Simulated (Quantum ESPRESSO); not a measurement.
# MgS (Niningerite): zone-centre phonons, part 2 of 4

Which modes does MgS (Niningerite) have at the zone centre?

Quantum ESPRESSO 7.5; DFT LDA, scalar-relativistic, plane waves, JTH PAW pseudopotentials.

So far, pressure (GPa): step 2 (a probe with smearing) -3.19; step 4 (self-consistent run for the response) -0.0450.

**5. Linear response at Γ**

At q = 0 one unit cell holds all displacements; symmetry groups them into irreducible representations that are solved one by one. The response to a field gives ε∞ and the Born charges, which polar modes need.

The input, ph.in:

```
phonons
&inputph
   prefix = 'x'
   outdir = './tmp'
   fildyn = 'g.dyn'
   tr2_ph = 1.0d-18
   epsil = .true.
/
0.000000000000 0.000000000000 0.000000000000
```

Run with:

```console
> OMP_NUM_THREADS=1 mpirun -n 4 ph.x -nk 4 -in ph.in > ph.out
```

What it wrote:

```text
[banners, grids, parts of the stress and lines that vanish by symmetry left out]
[banner, memory and clock lines left out]
Program PHONON v.7.5

     ./tmp/x.save/

     file Mg.upf: wavefunction(s)  3P renormalized
     file S.upf: wavefunction(s)  3S 0S 3P 0P renormalized

     IMPORTANT: XC functional enforced from input :
     Exchange-correlation= PW
                           (   1   4   0   0   0   0   0)
     Any further DFT definition will be discarded
     Please, verify this is what you really want

     G-vector sticks info

     Check: negative core charge=   -0.000003

     negative rho (up, down):  5.416E-02 0.000E+00
     Reading collected, re-writing distributed wavefunctions in ./tmp/

     Number and degeneracy of irreps per q-point
       N         xq(1)         xq(2)         xq(3)   N irreps
       1   0.000000000   0.000000000   0.000000000       2
        3   3

     Calculation of q =    0.0000000   0.0000000   0.0000000

     phonons

     bravais-lattice index     =            0
     lattice parameter (alat)  =       6.8584  a.u.
     unit-cell volume          =     228.1154 (a.u.)^3
     number of atoms/cell      =            2
     number of atomic types    =            2
     kinetic-energy cut-off    =      60.0000  Ry
     charge density cut-off    =     480.0000  Ry
     convergence threshold     =      1.0E-18
     beta                      =       0.7000
     number of iterations used =            4
     Exchange-correlation= PW
                           (   1   4   0   0   0   0   0)

     celldm(1)=    6.85841  celldm(2)=    0.00000  celldm(3)=    0.00000
     celldm(4)=    0.00000  celldm(5)=    0.00000  celldm(6)=    0.00000

     crystal axes: (cart. coord. in units of alat)
               a(1) = ( -0.7071  0.0000  0.7071 )
               a(2) = (  0.0000  0.7071  0.7071 )
               a(3) = ( -0.7071  0.7071  0.0000 )

     reciprocal axes: (cart. coord. in units 2 pi/alat)
               b(1) = ( -0.7071 -0.7071  0.7071 )
               b(2) = (  0.7071  0.7071  0.7071 )
               b(3) = ( -0.7071  0.7071 -0.7071 )

     Atoms inside the unit cell:

     Cartesian axes

     site n.  atom      mass           positions (alat units)
        1  Mg     24.3050   tau(    1) = (    0.00000    0.00000    0.00000  )
        2  S      32.0600   tau(    2) = (   -0.70711    0.70711    0.70711  )

     Computing dynamical matrix for
                    q = (   0.0000000   0.0000000   0.0000000 )

     49 Sym.Ops. (with q -> -q+G )

     G cutoff =  571.9103  (  40533 G-vectors)     FFT grid: ( 48, 48, 48)
     G cutoff =  285.9551  (  14331 G-vectors)  smooth grid: ( 36, 36, 36)
     number of k points=    29
                       cart. coord. in units 2pi/alat
        k(    1) = (   0.0000000   0.0000000   0.0000000), wk =   0.0039062
        k(    2) = (  -0.0883883   0.0883883  -0.0883883), wk =   0.0312500
        k(    3) = (  -0.1767767   0.1767767  -0.1767767), wk =   0.0312500
        [... further k-points left out ...]

     PseudoPot. # 1 for Mg read from file:
     ./pseudo/Mg.upf
     Pseudo is Projector augmented-wave + core cor, Zval = 10.0
     Shape of augmentation charge: SINC**2
     Using radial grid of  976 points,  4 beta functions with:
                l(1) =   0
                l(2) =   0
                l(3) =   1
                l(4) =   1
     Q(r) pseudized with 0 coefficients

     PseudoPot. # 2 for S  read from file:
     ./pseudo/S.upf
     Pseudo is Projector augmented-wave + core cor, Zval =  6.0
     Shape of augmentation charge: SINC**2
     Using radial grid of  999 points,  4 beta functions with:
                l(1) =   0
                l(2) =   0
                l(3) =   1
                l(4) =   1
     Q(r) pseudized with 0 coefficients

     Mode symmetry, O_h (m-3m)  point group:

     Electric field:
     Dielectric constant
     Born effective charges as d Force / d E

     Atomic displacements:
     There are    2 irreducible representations

     Representation     1      3 modes -  To be done

     Representation     2      3 modes -  To be done

     Alpha used in Ewald sum =   2.8000

     negative rho (up, down):  5.416E-02 0.000E+00

     Electric Fields Calculation

      iter #   1   av.it.:   7.6
      thresh= 1.000E-02 alpha_mix =  0.700 |ddv_scf|^2 =  1.642E-07

      iter #   2   av.it.:  14.4
      thresh= 4.052E-05 alpha_mix =  0.700 |ddv_scf|^2 =  2.155E-08

      iter #   3   av.it.:  14.2
      thresh= 1.468E-05 alpha_mix =  0.700 |ddv_scf|^2 =  7.852E-11

      iter #   4   av.it.:  15.0
      thresh= 8.861E-07 alpha_mix =  0.700 |ddv_scf|^2 =  7.337E-13

      iter #   5   av.it.:  15.0
      thresh= 8.566E-08 alpha_mix =  0.700 |ddv_scf|^2 =  7.740E-15

      iter #   6   av.it.:  14.3
      thresh= 8.798E-09 alpha_mix =  0.700 |ddv_scf|^2 =  2.067E-17

      iter #   7   av.it.:  15.3
      thresh= 4.546E-10 alpha_mix =  0.700 |ddv_scf|^2 =  9.195E-20

     End of electric fields calculation

          Dielectric constant in cartesian axis

          (       5.615832129      -0.000000000      -0.000000000 )
          (      -0.000000000       5.615832129       0.000000000 )
          (      -0.000000000       0.000000000       5.615832129 )

          Effective charges (d Force / dE) in cartesian axis without acoustic sum rule applied (asr)

           atom    1  Mg    Mean Z*:        2.28467
      Ex  (        2.28467        0.00000       -0.00000 )
      Ey  (       -0.00000        2.28467       -0.00000 )
      Ez  (        0.00000        0.00000        2.28467 )
           atom    2  S     Mean Z*:       -2.30158
      Ex  (       -2.30158        0.00000        0.00000 )
      Ey  (        0.00000       -2.30158       -0.00000 )
      Ez  (        0.00000       -0.00000       -2.30158 )

          Effective charges Sum: Mean:       -0.01691
             -0.01691        0.00000        0.00000
              0.00000       -0.01691       -0.00000
              0.00000       -0.00000       -0.01691

          Effective charges (d Force / dE) in cartesian axis with asr applied:
           atom    1  Mg    Mean Z*:        2.29312
      E*x (        2.29312       -0.00000       -0.00000 )
      E*y (       -0.00000        2.29312        0.00000 )
      E*z (       -0.00000        0.00000        2.29312 )
           atom    2  S     Mean Z*:       -2.29312
      E*x (       -2.29312        0.00000        0.00000 )
      E*y (        0.00000       -2.29312       -0.00000 )
      E*z (        0.00000       -0.00000       -2.29312 )

     Representation #   1 modes #   1   2   3

     Self-consistent Calculation

      iter #   1   av.it.:   7.1
      thresh= 1.000E-02 alpha_mix =  0.700 |ddv_scf|^2 =  9.270E-08

      iter #   2   av.it.:  14.9
      thresh= 3.045E-05 alpha_mix =  0.700 |ddv_scf|^2 =  1.027E-08

      iter #   3   av.it.:  14.7
      thresh= 1.014E-05 alpha_mix =  0.700 |ddv_scf|^2 =  1.407E-10

      iter #   4   av.it.:  14.5
      thresh= 1.186E-06 alpha_mix =  0.700 |ddv_scf|^2 =  3.295E-13

      iter #   5   av.it.:  15.5
      thresh= 5.740E-08 alpha_mix =  0.700 |ddv_scf|^2 =  3.574E-15

      iter #   6   av.it.:  15.0
      thresh= 5.978E-09 alpha_mix =  0.700 |ddv_scf|^2 =  1.289E-17

      iter #   7   av.it.:  15.2
      thresh= 3.591E-10 alpha_mix =  0.700 |ddv_scf|^2 =  2.107E-19

     End of self-consistent calculation

     Convergence has been achieved

     Representation #   2 modes #   4   5   6

     Self-consistent Calculation

      iter #   1   av.it.:   9.8
      thresh= 1.000E-02 alpha_mix =  0.700 |ddv_scf|^2 =  7.718E-07

      iter #   2   av.it.:  15.2
      thresh= 8.785E-05 alpha_mix =  0.700 |ddv_scf|^2 =  2.673E-08

      iter #   3   av.it.:  15.4
      thresh= 1.635E-05 alpha_mix =  0.700 |ddv_scf|^2 =  3.691E-09

      iter #   4   av.it.:  15.3
      thresh= 6.076E-06 alpha_mix =  0.700 |ddv_scf|^2 =  2.658E-11

      iter #   5   av.it.:  15.4
      thresh= 5.155E-07 alpha_mix =  0.700 |ddv_scf|^2 =  6.802E-14

      iter #   6   av.it.:  15.1
      thresh= 2.608E-08 alpha_mix =  0.700 |ddv_scf|^2 =  1.446E-16

      iter #   7   av.it.:  15.3
      thresh= 1.203E-09 alpha_mix =  0.700 |ddv_scf|^2 =  2.391E-18

      iter #   8   av.it.:  15.5
      thresh= 1.546E-10 alpha_mix =  0.700 |ddv_scf|^2 =  4.794E-21

     End of self-consistent calculation

     Convergence has been achieved

     Number of q in the star =    1
     List of q in the star:
          1   0.000000000   0.000000000   0.000000000

          Dielectric constant in cartesian axis

          (       5.615832129      -0.000000000      -0.000000000 )
          (      -0.000000000       5.615832129       0.000000000 )
          (      -0.000000000       0.000000000       5.615832129 )

          Effective charges (d Force / dE) in cartesian axis without acoustic sum rule applied (asr)

           atom    1  Mg    Mean Z*:        2.28467
      Ex  (        2.28467        0.00000       -0.00000 )
      Ey  (       -0.00000        2.28467       -0.00000 )
      Ez  (        0.00000        0.00000        2.28467 )
           atom    2  S     Mean Z*:       -2.30158
      Ex  (       -2.30158        0.00000        0.00000 )
      Ey  (        0.00000       -2.30158       -0.00000 )
      Ez  (        0.00000       -0.00000       -2.30158 )

          Effective charges Sum: Mean:       -0.01691
             -0.01691        0.00000        0.00000
              0.00000       -0.01691       -0.00000
              0.00000       -0.00000       -0.01691

          Effective charges (d Force / dE) in cartesian axis with asr applied:
           atom    1  Mg    Mean Z*:        2.29312
      E*x (        2.29312       -0.00000       -0.00000 )
      E*y (       -0.00000        2.29312        0.00000 )
      E*z (       -0.00000        0.00000        2.29312 )
           atom    2  S     Mean Z*:       -2.29312
      E*x (       -2.29312        0.00000        0.00000 )
      E*y (        0.00000       -2.29312       -0.00000 )
      E*z (        0.00000       -0.00000       -2.29312 )

     Diagonalizing the dynamical matrix

     q = (    0.000000000   0.000000000   0.000000000 )

 **************************************************************************
     freq (    1) =       0.085712 [THz] =       2.859056 [cm-1]
     freq (    2) =       0.085712 [THz] =       2.859056 [cm-1]
     freq (    3) =       0.085712 [THz] =       2.859056 [cm-1]
     freq (    4) =       7.582844 [THz] =     252.936464 [cm-1]
     freq (    5) =       7.582844 [THz] =     252.936464 [cm-1]
     freq (    6) =       7.582844 [THz] =     252.936464 [cm-1]
 **************************************************************************

     Mode symmetry, O_h (m-3m)  point group:

     freq (   1-   3) =          2.9  [cm-1]   --> T_1u G_15  G_4- I
     freq (   4-   6) =        252.9  [cm-1]   --> T_1u G_15  G_4- I
```

Run time: 60 s. Hardware: 4 MPI ranks of Intel Xeon Platinum 8488C (Sapphire Rapids), shared host.

This step gave:

```yaml
miss_of_the_charge_sum_rule: 0.01691 e
largest_acoustic_frequency_at_the_zone_centre_before_the_sum_rule: 2.86 cm⁻¹
highest_optical_zone_centre_mode_no_lo_to_term: 252.9 cm⁻¹
lowest_optical_zone_centre_mode: 252.9 cm⁻¹
mean_high_frequency_dielectric_constant: 5.616
largest_born_charge_in_size_third_of_the_trace: 2.302 e
```

Born charge (rows field, columns displacement), before the sum rule (e), principal values of the symmetric part by kind of site:

```
atom  atoms with these values    low  middle   high   mean
 Mg1                        1   2.28    2.28   2.28   2.28
  S2                        1  -2.30   -2.30  -2.30  -2.30
```

In full for Mg1:

```
2.28 0.00 0.00
0.00 2.28 0.00
0.00 0.00 2.28
```

High-frequency dielectric tensor:

```
5.62 0.00 0.00
0.00 5.62 0.00
0.00 0.00 5.62
```

The acoustic modes at Γ come out as far as 2.9 cm⁻¹ from zero, where they should vanish, a small numerical error; the Born charges miss their sum rule by 0.017 e, which is good.

**6. Zone-centre analysis**

A rigid shift of the crystal must cost nothing, but grids and finite bases break this; the acoustic sum rule is imposed before the matrix is diagonalised again. With Born charges the intensities follow, and the static dielectric tensor.

The input, dynmat.in:

```
&input
   fildyn = 'g.dyn'
   asr = 'simple'
   fileig = 'dynmat.eig'
   lperm = .true.
/
```

Run with:

```console
> dynmat.x -in dynmat.in > dynmat.out
```

What it wrote:

```text
[banner, memory and clock lines left out]
Program DYNMAT v.7.5

     Reading Dynamical Matrix from file g.dyn
     ...Force constants read
     ...epsilon and Z* read
     A direction for q was not specified:TO-LO splitting will be absent

     Polarizability (A^3 units)
     multiply by 0.393916 for Clausius-Mossotti correction
        12.416469   -0.000000   -0.000000
        -0.000000   12.416469    0.000000
        -0.000000    0.000000   12.416469

     IR activities are in (D/A)^2/amu units

# mode   [cm-1]    [THz]      IR
    1     -0.00   -0.0000    0.0000
    2     -0.00   -0.0000    0.0000
    3     -0.00   -0.0000    0.0000
    4    252.92    7.5823    8.7755
    5    252.92    7.5823    8.7755
    6    252.92    7.5823    8.7755

Electronic dielectric permittivity tensor (relative, adimensional)
         5.615832   -0.000000   -0.000000
        -0.000000    5.615832    0.000000
        -0.000000    0.000000    5.615832

 ... with zone-center polar mode contributions
        14.271689   -0.000000    0.000000
        -0.000000   14.271689    0.000000
         0.000000   -0.000000   14.271689
```

Elapsed: 0.77 s, on 1 thread.

Read from the output:

```
mean static dielectric constant : 14.27
```

Unit eigenvectors of the mass-weighted matrix after the sum rule; no LO-TO term. The modes at Γ (shares of kinetic energy by element, %):

```csv
mode,frequency (cm⁻¹),symmetry,Mg %,S %
1,0.0,acoustic,43,57
2,0.0,acoustic,43,57
3,0.0,acoustic,43,57
4,252.9,T1u,57,43
5,252.9,T1u,57,43
6,252.9,T1u,57,43
```

Displacements in mode 5 (252.9 cm⁻¹), the largest set to 1:
```
Mg1 -0.09  0.34  1.00
S2   0.07 -0.26 -0.76
```

Degenerate modes summed, no LO-TO term. Infrared lines, with heights relative to the strongest:

| position (cm⁻¹) | lines merged | label | IR intensity, relative |
| --- | --- | --- | --- |
| 253 | 3 | T1u | 100 |

Static dielectric tensor (ions relaxed, fixed cell):

```
14.27  0.00  0.00
 0.00 14.27  0.00
 0.00  0.00 14.27
```

The rule moves no optical mode by more than 0.1 cm⁻¹.

**7. Modes along a direction of q (1 0 0)**

A longitudinal polar mode sets up a macroscopic field that stiffens it; the term hangs on the direction from which q goes to zero.

The input, dynmat.in:

```
&input
   fildyn = 'g.dyn'
   asr = 'simple'
   fileig = 'dynmat.eig'
   q(1) = 1.0
   q(2) = 0.0
   q(3) = 0.0
/
```

Run with:

```console
> dynmat.x -in dynmat.in > dynmat.out
```

What it wrote:

```text
[banner, memory and clock lines left out]
Program DYNMAT v.7.5

     Reading Dynamical Matrix from file g.dyn
     ...Force constants read
     ...epsilon and Z* read

     Polarizability (A^3 units)
     multiply by 0.393916 for Clausius-Mossotti correction
        12.416469   -0.000000   -0.000000
        -0.000000   12.416469    0.000000
        -0.000000    0.000000   12.416469

     IR activities are in (D/A)^2/amu units

# mode   [cm-1]    [THz]      IR
    1     -0.00   -0.0000    0.0000
    2     -0.00   -0.0000    0.0000
    3     -0.00   -0.0000    0.0000
    4    252.92    7.5823    8.7755
    5    252.92    7.5823    8.7755
    6    403.19   12.0873    8.7755
```

Elapsed: 0.73 s, on 1 thread.

Read from the output:

```
highest mode moved by the LO-TO term : 403.2 cm⁻¹
```

Zone-centre frequencies as printed; negative means imaginary. Modes:

| mode | frequency (cm⁻¹) |
| --- | --- |
| 1 | 0 |
| 2 | 0 |
| 3 | 0 |
| 4 | 252.9 |
| 5 | 252.9 |
| 6 | 403.2 |

The field moves one mode, from 253 to 403 cm⁻¹; the others stay.

**8. Self-consistent run for the response, volume × 0.94**

Bonds stiffen under compression, so frequencies follow the volume; the atoms are not relaxed anew.

The input, scf.in:

```
&control
   calculation = 'scf'
   prefix = 'x'
   outdir = './tmp'
   pseudo_dir = './pseudo'
   tprnfor = .true.
   tstress = .true.
/
&system
   ibrav = 0
   nat = 2
   ntyp = 2
   ecutwfc = 60.0
   ecutrho = 480.0
   occupations = 'fixed'
   nbnd = 10
/
&electrons
   conv_thr = 1.0d-12
   mixing_beta = 0.7
   electron_maxstep = 100
/
ATOMIC_SPECIES
 Mg     24.3050  Mg.upf
 S      32.0600  S.upf
CELL_PARAMETERS angstrom
    -2.513922854    0.000000000    2.513922854
     0.000000000    2.513922854    2.513922854
    -2.513922854    2.513922854    0.000000000
ATOMIC_POSITIONS crystal
 Mg     0.000000000   0.000000000   0.000000000
 S      0.500000000   0.500000000   0.500000000
K_POINTS automatic
 8 8 8 0 0 0
```

Run with:

```console
> OMP_NUM_THREADS=1 mpirun -n 4 pw.x -nk 4 -in scf.in > scf.out
```

What it wrote:

```text
[banners, grids, parts of the stress and lines that vanish by symmetry left out]
[banner, memory and clock lines left out]
Program PWSCF v.7.5

[...]
kinetic-energy cutoff     =      60.0000  Ry
     charge density cutoff     =     480.0000  Ry
     scf convergence threshold =      1.0E-12
[...]
Exchange-correlation= SLA PW NOGX NOGC
                           (   1   4   0   0   0   0   0)
[...]
48 Sym. Ops., with inversion, found
[...]
number of k points=    29
[...]
End of self-consistent calculation
[...]
highest occupied, lowest unoccupied level (ev):     8.0245   10.7976
!    total energy              =    -203.77416564 Ry
[...]
convergence has been achieved in  11 iterations
[...]
atom    1 type  1   force =     0.00000000    0.00000000    0.00000000
     atom    2 type  2   force =     0.00000000    0.00000000    0.00000000
     Total force =     0.000000     Total SCF correction =     0.000000
[...]
total   stress  (Ry/bohr**3)                   (kbar)     P=       58.03
[...]
XML data file, charge density, pseudopotentials, collected wavefunctions
```

Elapsed: 4.6 s, on 4 MPI ranks; 17 s of CPU time.

Numbers from this step:

```yaml
volume_per_atom: 15.89 Å³
pressure: 5.803 GPa
gap_on_the_k_mesh: 2.773 eV
```

(Part 2 of 4 ends here.)

[Host names and launcher messages were left out of these logs when they were recorded.]

[Logs are printed without paths, hosts, clocks, repeated set-up lines and the standing remarks that a program may print on its own settings, such as how far it seeks lower states.]

[Hosts, paths, dates, database ids (printed as entryN), source tags and the programs' standing remarks are cut or masked in the printed files.]
